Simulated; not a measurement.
# ZrPbO3 in Ima2, a phase reached by a soft mode: following an unstable mode

Wanted: the energy along a soft mode of ZrPbO3 in Ima2, a phase reached by a soft mode and the structure at the end.

Program: an electronic-structure code. Level of theory: DFT PBEsol, scalar-relativistic, plane waves, PAW; PAW set soft_1. Results are calculated unless marked as measured.

Report form: the programs' logs are mostly left out.

## (1) Starting point

The structure is orthorhombic, space group Ima2 (No. 46). Conventional cell: a = 8.180 Å, b = 5.882 Å, c = 5.906 Å, α = 90.00°, β = 90.00°, γ = 90.00°. Nearest to Pb lie 4 O at 2.45 to 2.70 Å. Nearest to Zr lie 6 O at 2.03 to 2.18 Å. O has 2 Zr at 2.09 Å and 2 Pb at 2.45 to 2.70 Å nearest. Nearest to O lie 2 Zr at 2.03 to 2.18 Å and 1 Pb at 2.46 Å. Farther neighbours and most contacts between anions are not listed.

Coordinates:

```cif
data_structure
_symmetry_space_group_name_H-M 'Ima2'
_symmetry_Int_Tables_number 46
_cell_length_a 8.1804
_cell_length_b 5.8823
_cell_length_c 5.9059
_cell_angle_alpha 90.000
_cell_angle_beta 90.000
_cell_angle_gamma 90.000
_cell_volume 284.18
loop_
_atom_site_label
_atom_site_type_symbol
_atom_site_symmetry_multiplicity
_atom_site_Wyckoff_symbol
_atom_site_fract_x
_atom_site_fract_y
_atom_site_fract_z
_atom_site_occupancy
Pb1 Pb 4 b 0.75000 0.00862 0.03974 1
Zr1 Zr 4 a 0.50000 0.00000 0.49600 1
O1 O 4 b 0.25000 0.44140 0.94956 1
O2 O 8 c 0.03341 0.76107 0.21670 1
```

## (2) Linear response at the zone centre

This phase was reached earlier by freezing in an unstable mode of a structure of higher symmetry and relaxing. Its zone-centre modes can show that it is still unstable.

input.yaml reads:

```yaml
crystal:
  lattice:
    - [-4.0901801574, 2.9411361106, 2.952927146]
    - [4.0901801574, -2.9411361106, 2.952927146]
    - [4.0901801574, 2.9411361106, -2.952927146]
  atoms:
    - { symbol: Pb, position: [0.0483647358, 0.7897425304, 0.7586222054] }
    - { symbol: Pb, position: [0.031120325, 0.2897425304, 0.2413777946] }
    - { symbol: Zr, position: [0.4960026709, 0.9960026709, 0.5] }
    - { symbol: Zr, position: [0.4960026709, 0.4960026709, 0.0] }
    - { symbol: O, position: [0.390956499, 0.1995555272, 0.6914009718] }
    - { symbol: O, position: [0.5081545554, 0.6995555272, 0.3085990282] }
    - { symbol: O, position: [0.9777710287, 0.2501037168, 0.7944780887] }
    - { symbol: O, position: [0.9777710287, 0.68329294, 0.2276673119] }
    - { symbol: O, position: [0.4556256281, 0.18329294, 0.2055219113] }
    - { symbol: O, position: [0.4556256281, 0.7501037168, 0.7723326881] }
kpoints:
  mp_grid: { grid: [6, 6, 6] }
hamiltonian:
  xc: pbesol
  pseudopotentials: { kind: paw, paw: { folder: soft_1 }, xc_functional: pbe }
scf:
  occupations: { method: fixed }
output:
  eigenvalues: true
phonons:
  method: dfpt
  dielectric: true
  rigid_motions: translations
```

On the command line:

```bash
> dft run input.yaml --threads 8 --pin off --max-ram 16384MiB --backend cpu --events-out ev --progress --plain --runs-dir out
```

It took 4.2 min on 8 threads of Arm Neoverse V2, shared host; peak memory 3.8 GiB.

This step gave:

- gap on the k-mesh: 2.710 eV
- volume per atom: 14.21 Å³
- sum-rule residual before enforcement: 4.27e-5 eV/Å²
- miss of the charge sum rule: 0.01880 e
- estimated error of the dielectric tensor: 0.02655
- estimated error of the Born charges: 0.02887 e
- point group: mm2
- highest optical mode at the zone centre (no LO-TO term): 771.2 cm⁻¹
- lowest optical zone-centre mode: -36.28 cm⁻¹
- mean high-frequency dielectric constant: 6.245
- largest Born charge (third of the trace): 5.813 e
- top of the zone-centre spectrum with the field: 771.2 cm⁻¹

Without the LO-TO term. Patterns of degenerate modes are one choice out of their space. Modes at Γ, with each element's share of the kinetic energy (negative means imaginary):

| mode | frequency (cm⁻¹) | symmetry | Pb % | Zr % | O % |
| --- | --- | --- | --- | --- | --- |
| 1 | -36.3 | B1 | 22 | 9 | 69 |
| 2 | 0.0 | acoustic | 60 | 26 | 14 |
| 3 | 0.0 | acoustic | 60 | 26 | 14 |
| 4 | 0.0 | acoustic | 60 | 26 | 14 |
| 5 | 52.4 | B2 | 74 | 6 | 21 |
| 6 | 55.7 | A2 | 94 | 2 | 3 |
| 7 | 60.3 | A1 | 95 | 0 | 5 |
| 8 | 102.6 | B2 | 50 | 22 | 28 |
| 9 | 103.8 | A1 | 35 | 21 | 43 |
| 10 | 138.8 | B1 | 17 | 25 | 58 |
| 11 | 147.2 | B2 | 12 | 1 | 87 |
| 12 | 174.1 | A1 | 9 | 29 | 62 |
| 13 | 197.7 | B1 | 0 | 38 | 61 |
| 14 | 206.0 | B2 | 2 | 48 | 50 |
| 15 | 223.5 | A2 | 3 | 0 | 97 |
| 16 | 234.0 | B2 | 1 | 6 | 94 |
| 17 | 248.7 | A1 | 0 | 19 | 80 |
| 18 | 259.8 | A1 | 0 | 0 | 99 |
| 19 | 265.0 | B1 | 1 | 91 | 8 |
| 20 | 270.0 | A2 | 2 | 95 | 3 |
| 21 | 293.3 | B2 | 2 | 87 | 10 |
| 22 | 317.4 | A2 | 0 | 0 | 99 |
| 23 | 327.5 | A1 | 1 | 0 | 99 |
| 24 | 353.4 | B2 | 0 | 0 | 100 |
| 25 | 491.4 | B1 | 0 | 3 | 97 |
| 26 | 491.8 | B2 | 0 | 3 | 97 |
| 27 | 509.2 | A1 | 0 | 3 | 97 |
| 28 | 535.8 | A2 | 0 | 3 | 97 |
| 29 | 545.5 | B1 | 0 | 6 | 94 |
| 30 | 771.2 | A2 | 0 | 0 | 100 |

Displacements in mode 1 (-36.3 cm⁻¹), the largest set to 1:
```
Pb1  0.35  0.00  0.00
Pb2  0.35  0.00  0.00
Zr3 -0.34  0.03  0.00
Zr4 -0.34 -0.03  0.00
O5  -0.57  0.00  0.00
O6  -0.57  0.00  0.00
O7  -1.00  0.80 -0.79
O8  -1.00 -0.80  0.79
O9  -1.00  0.80  0.79
O10 -1.00 -0.80 -0.79
```

Displacements in mode 16 (234.0 cm⁻¹), the largest set to 1:
```
Pb1  0.00 -0.01  0.05
Pb2  0.00 -0.01 -0.05
Zr3 -0.17  0.08  0.00
Zr4  0.17  0.08  0.00
O5   0.00  1.00  0.87
O6   0.00  1.00 -0.87
O7   0.04 -0.65  0.65
O8  -0.04 -0.65  0.65
O9   0.04 -0.65 -0.65
O10 -0.04 -0.65 -0.65
```

Before it was imposed, the acoustic sum rule was missed by 4.3e-5 eV/Å² and the charge sum rule by 0.019 e. Small misses are needed for a sound result but don't prove that mesh and cutoff are converged. The lowest optical mode is imaginary, 36.3i cm⁻¹, so the energy falls along it.

## (3) The mode frozen in, largest atomic shift 0 Å

The mode followed lies at Γ with frequency 36.3i cm⁻¹, the softest among the wavevectors solved. At small amplitude the distorted cell has space group no. 9 by a symmetry search on the positions. The undistorted cell that holds it gives the zero of energy on the same k mesh.

input.yaml, as its differences from that of step 2:

```diff
@@ -22,8 +22,6 @@
 scf:
-  occupations: { method: fixed }
+  occupations: { method: gaussian, width: 0.02 }
 output:
+  forces: true
+  stress: true
   eigenvalues: true
-phonons:
-  method: dfpt
-  dielectric: true
-  rigid_motions: translations
```

Run time: 4.2 s. Hardware: 8 threads; peak memory 0.71 GiB.

Numbers from this step:

* pressure: 0.001074 GPa
* energy from the undistorted cell: 0 meV/atom

At this level the gap is 2.71 eV on the k-mesh of the self-consistent run, which can miss the band edges.

## (4) The mode frozen in, largest atomic shift 0.14 Å

The atoms are moved along the unstable eigenvector, the largest shift by 0.14 Å, with the cell fixed.

input.yaml reads:

```yaml
crystal:
  lattice:
    - [-4.0901801574, 2.9411361106, 2.952927146]
    - [4.0901801574, -2.9411361106, 2.952927146]
    - [4.0901801574, 2.9411361106, -2.952927146]
  atoms:
    - { symbol: Pb, position: [0.0483647358, 0.7858056488, 0.7546853238] }
    - { symbol: Pb, position: [0.031120325, 0.2858056488, 0.237440913] }
    - { symbol: Zr, position: [0.4954905319, 0.9998196956, 0.5033048857] }
    - { symbol: Zr, position: [0.4965148099, 0.4998196956, 0.0043291637] }
    - { symbol: O, position: [0.390956499, 0.206077543, 0.6979229876] }
    - { symbol: O, position: [0.5081545554, 0.706077543, 0.315121044] }
    - { symbol: O, position: [0.9775694537, 0.2739236241, 0.7931567446] }
    - { symbol: O, position: [0.9779726037, 0.6821731709, 0.2516887942] }
    - { symbol: O, position: [0.4304843767, 0.1821731709, 0.2042005672] }
    - { symbol: O, position: [0.4807668795, 0.7739236241, 0.7963541704] }
kpoints:
  mp_grid: { grid: [6, 6, 6] }
hamiltonian:
  xc: pbesol
  pseudopotentials: { kind: paw, paw: { folder: soft_1 }, xc_functional: pbe }
scf:
  occupations: { method: gaussian, width: 0.02 }
output:
  forces: true
  stress: true
  eigenvalues: true
  write_density: true
  write_potential: true
  elf: true
  volumetric_format: npy
```

It took 8.6 s on 8 threads; peak memory 0.82 GiB.

Numbers from this step:

| Property | Result |
| --- | --- |
| pressure | -0.06990 GPa |
| gap on the k-mesh | 2.761 eV |
| energy from the undistorted cell | -0.251 meV/atom |

The energy, extrapolated to zero smearing, is -0.25 meV/atom against the undistorted cell.

The run ends at a pressure of -0.07 GPa, with forces up to 0.058 eV/Å.

## (5) Energy along the mode, all amplitudes (two of the runs are shown above)

An imaginary frequency means negative curvature, so the energy should fall and then rise again as anharmonic terms take over.

This step gave:

```yaml
depth_at_the_lowest_point_sampled: 0.251 meV/atom
largest_atomic_shift_at_that_point: 0.14 Å
```

Table of energy from the parent by largest atomic shift:

| largest atomic shift (Å) | energy from the parent (meV/atom) |
| --- | --- |
| 0.000 | 0 |
| 0.040 | -0.037 |
| 0.080 | -0.131 |
| 0.140 | -0.251 |
| 0.220 | 0.202 |
| 0.320 | 3.80 |
| 0.450 | 20.7 |

Displacement at unit largest shift by atom:

| atom | x (Å) | y (Å) | z (Å) | size |
| --- | --- | --- | --- | --- |
| Pb1 | -0.230 | 0.000 | 0.000 | 0.230 |
| Pb2 | -0.230 | 0.000 | 0.000 | 0.230 |
| Zr3 | 0.223 | -0.022 | 0.000 | 0.224 |
| Zr4 | 0.223 | 0.022 | 0.000 | 0.224 |
| O5 | 0.381 | 0.000 | 0.000 | 0.381 |
| O6 | 0.381 | 0.000 | 0.000 | 0.381 |
| O7 | 0.663 | -0.532 | 0.526 | 1.000 |
| O8 | 0.663 | 0.532 | -0.526 | 1.000 |
| O9 | 0.663 | -0.532 | -0.526 | 1.000 |
| O10 | 0.663 | 0.532 | 0.526 | 1.000 |

The lowest of the steps tried is at 0.14 Å, 0.251 meV/atom below the parent; the bottom of the well need not coincide with a step.

## (6) Relaxation from the frozen mode

Starting from the lowest point found, all atoms and the cell are let go, so that strain and other modes of the same symmetry can join in.

input.yaml, as its differences from that of step 4:

```diff
@@ -22,3 +22,3 @@
 scf:
-  occupations: { method: gaussian, width: 0.02 }
+  occupations: { method: fixed }
 output:
@@ -27,5 +27,6 @@
   eigenvalues: true
-  write_density: true
-  write_potential: true
-  elf: true
-  volumetric_format: npy
+relax:
+  adjacent_minimum: "off"
+  f_tol: 0.002
+  max_steps: 120
+  cell: { stress_tol: 0.03 }
```

It took 78 s on 8 threads; peak memory 0.89 GiB; 10 min of CPU time.

Step by step:

| step | energy less that of the first step (eV) | largest force component (eV/Å) | pressure (GPa) | volume (Å³) |
| --- | --- | --- | --- | --- |
| 1 | 0.0000 | 0.0459 | -0.07 | 142.09 |
| 2 | -0.0019 | 0.0370 | 0.00 | 141.98 |
| 3 | -0.0027 | 0.0296 | 0.01 | 142.02 |
| 4 | -0.0112 | 0.0286 | -0.27 | 142.46 |
| 5 | 0.1413 | 0.7536 | 2.02 | 142.27 |
| 6 | -0.0148 | 0.0114 | 0.19 | 141.93 |
| 7 | -0.0149 | 0.0027 | -0.06 | 142.21 |
| 8 | -0.0150 | 0.0013 | 0.02 | 142.17 |
| 9* | -0.0156 | 0.0012 | 0.03 | 142.17 |
| 10 | -0.0156 | 0.0002 | 0.00 | 142.20 |
| 11* | -0.0156 | 0.0002 | 0.00 | 142.20 |

Relaxation steps marked * repeat the geometry before them on a plane-wave basis chosen anew for their cell, so energy and pressure can jump there. Relaxation step 5 was tried and not accepted.

Forces are held to the 2 operations that the run works with; a distortion that breaks them can't arise in this run.

| cell as run | before | after | change |
| --- | --- | --- | --- |
| a (Å) | 5.839 | 5.874 | +0.6 % |
| b (Å) | 5.839 | 5.843 | +0.1 % |
| c (Å) | 5.839 | 5.874 | +0.6 % |
| α (°) | 91.08 | 90.01 | -1.2 % |
| β (°) | 119.51 | 120.35 | +0.7 % |
| γ (°) | 119.25 | 119.81 | +0.5 % |
| volume (Å³/atom) | 14.21 | 14.22 | +0.1 % |

The atoms that moved most (Å, as changes of fractional coordinates times the final cell):

| atom | dx | dy | dz | length |
| --- | --- | --- | --- | --- |
| O9 | 0.136 | -0.074 | -0.070 | 0.170 |
| O8 | 0.136 | 0.074 | -0.070 | 0.170 |
| Pb2 | -0.126 | 0.050 | -0.034 | 0.140 |
| Pb1 | -0.126 | -0.050 | -0.034 | 0.140 |
| O10 | -0.001 | 0.071 | 0.079 | 0.106 |
| O7 | -0.001 | -0.071 | 0.079 | 0.106 |
| O5 | 0.014 | 0.048 | 0.039 | 0.064 |
| O6 | 0.014 | -0.048 | 0.039 | 0.064 |

This step gave:

* pressure: 8.82e-4 GPa
* gap on the k-mesh: 2.957 eV
* volume per atom: 14.22 Å³

The distorted start has space group Cc; the relaxation ends in R3c.

## (7) The new phase in its own primitive cell

The relaxed structure is symmetrised, reduced to its primitive cell and relaxed tightly, as its phonons need.

input.yaml reads:

```yaml
crystal:
  lattice:
    - [2.9214548612, 1.6867027506, 4.8096058069]
    - [-2.9214548612, 1.6867027506, 4.8096058069]
    - [0.0, -3.3734055011, 4.8096058069]
  atoms:
    - { symbol: Pb, position: [0.2352739526, 0.2352739526, 0.2352739526] }
    - { symbol: Pb, position: [0.7352739526, 0.7352739526, 0.7352739526] }
    - { symbol: Zr, position: [0.0053567294, 0.0053567294, 0.0053567294] }
    - { symbol: Zr, position: [0.5053567294, 0.5053567294, 0.5053567294] }
    - { symbol: O, position: [0.2123077312, 0.3130911487, 0.7855511418] }
    - { symbol: O, position: [0.8130911487, 0.7123077312, 0.2855511418] }
    - { symbol: O, position: [0.2855511418, 0.8130911487, 0.7123077312] }
    - { symbol: O, position: [0.7855511418, 0.2123077312, 0.3130911487] }
    - { symbol: O, position: [0.7123077312, 0.2855511418, 0.8130911487] }
    - { symbol: O, position: [0.3130911487, 0.7855511418, 0.2123077312] }
kpoints:
  mp_grid: { grid: [6, 6, 6] }
hamiltonian:
  xc: pbesol
  pseudopotentials: { kind: paw, paw: { folder: soft_1 }, xc_functional: pbe }
scf:
  occupations: { method: fixed }
output:
  forces: true
  stress: true
  eigenvalues: true
relax:
  adjacent_minimum: "off"
  f_tol: 0.001
  max_steps: 60
  cell: { stress_tol: 0.01 }
```

It took 21 s on 8 threads; peak memory 0.75 GiB.

Little changed from the start: no atom moved by 0.005 Å and no cell edge by 0.1 %.

This step gave:

| Item | Value |
| --- | --- |
| pressure | 0.001092 GPa |
| gap on the k-mesh | 2.958 eV |
| direct gap on mesh | 2.958 eV |

The largest force component left is 0.28 meV/Å and the pressure is 0.001 GPa, within the tolerances set. The cell now holds 14.22 Å³/atom.

[end of part 1 of 2]

[Logs are printed without paths, hosts, clocks, repeated set-up lines and the standing remarks that a program may print on its own settings, such as how far it seeks lower states.]

[Hosts, paths, dates, database ids (printed as entryN), source tags and the programs' standing remarks are cut or masked in the printed files.]
